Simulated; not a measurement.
# YSb (model cell, started as CsCl type): a soft mode frozen in, part 3 of 3

Aim: this structure of YSb (model cell, started as CsCl type) is to be tested for unstable modes, and one is followed downhill.

DFT PBE, scalar-relativistic, plane waves, PAW.

So far. Step 5 (Energy along the mode, all amplitudes (two of the runs …): The lowest of the steps tried is at 0.22 Å, 8.90 meV/atom below the parent; the bottom of the well need not coincide with a step. Step 7 (The new phase in its own primitive cell): The largest force component left is 0.56 meV/Å and the pressure is 0.000 GPa, within the tolerances set. The cell now holds 27.39 Å³/atom. The relaxed cell has a, b, c = 7.926, 4.006, 3.451 Å (conventional setting).

The structure was built from a prototype and need not be the compound's stable phase.

## Step 8: Modes of the new phase, k-mesh 6×10×12

A relaxed structure may still be a saddle point, so its zone-centre modes are computed. No field response is asked, since the mesh shows no gap.

input.yaml reads:

```yaml
crystal:
  lattice:
    - [7.9255529403, 0.0, 0.0]
    - [0.0, 4.0058558685, 0.0]
    - [0.0, 0.0, 3.4514815929]
  atoms:
    - { symbol: "Y", position: [0.75, 0.0, 0.9112198348] }
    - { symbol: "Y", position: [0.25, 0.0, 0.0887801652] }
    - { symbol: Sb, position: [0.5, 0.5, 0.5] }
    - { symbol: Sb, position: [0.0, 0.5, 0.5] }
kpoints:
  mp_grid: { grid: [6, 10, 12] }
hamiltonian:
  xc: pbe
scf:
  occupations: { method: methfessel_paxton, width: 0.2 }
output:
  eigenvalues: true
phonons:
  method: dfpt
```

Launch:

```
$ dft run input.yaml --threads 4 --pin off --max-ram 7168MiB --backend cpu --events-out ev --progress --plain --runs-dir out
```

Numbers of over 12 decimals in the logs are rounded to 6 here.

Output:

```text
zone centre: on kpoints.mp_grid the ground state, and the responses unless they are solved on pairs of k-points, stand on 228 of the mesh's 720 k-points, reduced under 2 symmetry operations, with k and −k counted as one. Each operation leaves every solved displacement unchanged or reverses it
[...]
Crystal: 4 atoms, lattice volume = 109.580 Å³
Basis set: ecut = 420 eV, 2145 PW (Γ), exchange–correlation on 108×54×48 points (8 copies of the dense FFT grid, shifted against one another)
Bands: 32, of which v1, the nominal top of the filled ones, is band 26 counted from 1 (25 counted from 0)
Symmetry: 8 space group operations
k-points: 228 of 720 (irreducible under 2 space group operations, time reversal used)
[...]
SCF iter   1: F=—  HF=-20669.788017 eV  |F-HF|=—  |Δ(HF+E_count)|=         —  Δρ=3.26e-3  dr2=1.40e-2  ethr=1.77e-3  ⟨swp⟩=6.0  Hψ=31055  notcnv=0
[...]
SCF iter   9: F=-20669.786067 eV  HF=-20669.786067 eV  |F-HF|=3.64e-12  |Δ(HF+E_count)|=  7.28e-12  S|Δr|=    0.00e0  Δρ=7.20e-8  dr2=6.95e-12  ethr=1.00e-12  ⟨swp⟩=6.0  Hψ=35492  notcnv=0
SCF 1 converged in 9 iterations: F = -20669.786067 eV  dr2 = 6.95e-12
[...]
DFPT response loops at Γ: preconditioner auto → Kerker (q_TF=auto, 2.410 Å⁻¹) (partly filled bands, converged f_vac=0.000); β = 1.00, the filter's whole step (`scf.mixing.beta` (0.50) is not read by the response loops under this deck's `scf.mixing.preconditioner`; to damp them name `kerker` or `kerker_dos`, under which they read `scf.mixing.beta`, and type it under 1.00, their step now; both keys bind the ground state too); Broyden in place of MSR1
SCF converged after 9 iterations
[...]
Free energy (F): -20669.786067 eV
[...]
Internal energy: -20669.787121 eV  (E = F + TS)
E sigma→0 (E₀):  -20669.786330 eV
Entropy (-TS):   0.001054 eV (0.264 meV/atom)
Fermi energy:    11.596431 eV
[...]
--- Band table (eV; the first three rows and the last of 228) ---
  k-point 0: bands = [... 22 lower, 10.8126, 10.9994, 11.0533, 11.1276, 11.1865, 12.6631, 13.8716, 14.0162, ... 2 higher]
  k-point 1: bands = [... 22 lower, 10.8167, 10.9052, 11.0294, 11.1623, 11.3171, 12.1116, 13.2453, 14.0343, ... 2 higher]
  k-point 2: bands = [... 22 lower, 10.2460, 10.9529, 10.9553, 11.0572, 11.1559, 11.7477, 12.9202, 14.0764, ... 2 higher]
  k-point 227: bands = [... 22 lower, 8.3941, 8.3941, 9.6365, 9.6365, 12.0489, 12.0489, 13.7834, 13.7834, ... 2 higher]
--- Phonons (Γ-DFPT): 6 representative perturbations + reference, on 228 of 720 k-points (Σ response iterations 18) ---
  k mesh reduced under 2 symmetry operations, with k and −k counted as one. Each operation leaves every solved displacement unchanged or reverses it
  ASR residual: 4.823e-5 → 0.000e0 eV/Å²; symmetrization residual: 4.111e-5 eV/Å²
  ASR residual per site (eV/Å²): 3.16e-5 3.16e-5 4.82e-5 4.82e-5
  Γ frequencies (cm⁻¹): 0.00 0.00 0.00 34.22 63.27 83.21 87.80 88.88 134.86 135.21 138.79 139.84
  non-analytic LO–TO correction: not included (Born effective charges unavailable; polar crystals: no LO–TO splitting at Γ)
```

Run time: 2.7 min. Hardware: 4 threads of Arm Neoverse V1, shared host; peak memory 2.7 GiB; 10 min of CPU time.

This step gave:

```yaml
sum_rule_residual_before_enforcement: 4.82e-5 eV/Å²
point_group: mmm
highest_optical_mode_at_the_zone_centre_no_lo_to_term: 139.8 cm⁻¹
lowest_optical_zone_centre_mode: 34.22 cm⁻¹
```

Patterns of degenerate modes are one choice out of their space. The modes at Γ (shares of kinetic energy by element, %):

| mode | frequency (cm⁻¹) | symmetry | Y % | Sb % |
| --- | --- | --- | --- | --- |
| 1 | 0.0 | acoustic | 42 | 58 |
| 2 | 0.0 | acoustic | 42 | 58 |
| 3 | 0.0 | acoustic | 42 | 58 |
| 4 | 34.2 | B3u | 5 | 95 |
| 5 | 63.3 | Ag | 100 | 0 |
| 6 | 83.2 | B1u | 42 | 58 |
| 7 | 87.8 | Au | 0 | 100 |
| 8 | 88.9 | B3g | 100 | 0 |
| 9 | 134.9 | B2u | 58 | 42 |
| 10 | 135.2 | B1u | 15 | 85 |
| 11 | 138.8 | B2g | 100 | 0 |
| 12 | 139.8 | B3u | 53 | 47 |

Displacements in mode 4 (34.2 cm⁻¹), the largest set to 1:
```
Y1   0.26  0.00  0.00
Y2   0.26  0.00  0.00
Sb3 -0.19  0.00  1.00
Sb4 -0.19  0.00 -1.00
```

Displacements in mode 11 (138.8 cm⁻¹), the largest set to 1:
```
Y1  -1.00  0.00  0.00
Y2   1.00  0.00  0.00
Sb3  0.00  0.00  0.00
Sb4  0.00  0.00  0.00
```

Before it was imposed, the acoustic sum rule was missed by 4.8e-5 eV/Å². Small misses are needed for a sound result but don't prove that mesh and cutoff are converged. The lowest optical mode is real, 34.2 cm⁻¹.

## Step 9: Outcome

```json
{"unstable mode of the parent": "q = (0, 0, -0.5), 73i cm⁻¹", "depth at the lowest point sampled": "8.90 meV/atom", "largest atomic shift at that point": "0.22 Å", "space group reached (within 0.01 Å)": "Pmma", "energy gained over the parent (first relaxation, on the mesh of the frozen mode)": "36.1 meV/atom", "volume per atom, phase reached": "27.4 Å³", "lowest optical zone-centre mode, phase reached": "34.2 cm⁻¹", "highest optical mode at the zone centre (no LO-TO term), phase reached": "140 cm⁻¹"}
```

In words: Along this mode the structure falls into Pmma, 36.1 meV/atom below the parent. At the parent's cell the well is 8.903 meV/atom deep on the steps tried, with its lowest point at a shift of 0.22 Å. Relaxing atoms and cell changes the gain by +27.21 meV/atom against the lowest step (energies at zero smearing). Most of the total comes from this relaxation. The new phase has no imaginary mode at the zone centre of its cell; other wavevectors were not checked. Of the 4 patterns followed to their end from this parent, this one ends 158 meV/atom above the lowest, P6_3/mmc. Each path keeps the symmetry of its pattern, so a lower phase may lie along a pattern not tried. With no gap, or one that is small against the smearing, the frequencies hang on the k mesh and the smearing, most of all near Kohn anomalies. A semilocal functional can close a gap that the real compound would have, so the metallic treatment may be an artefact of the level. Spin-orbit coupling is left out, which can matter for the heavy elements here. A phonon run warned that its eigensolver left some bands unconverged in a pass. The starting cell was built on a prototype and not taken from a measurement, so the phase need not exist.

[Logs are printed without paths, hosts, clocks, repeated set-up lines and the standing remarks that a program may print on its own settings, such as how far it seeks lower states.]

[Hosts, paths, dates, database ids (printed as entryN), source tags and the programs' standing remarks are cut or masked in the printed files.]
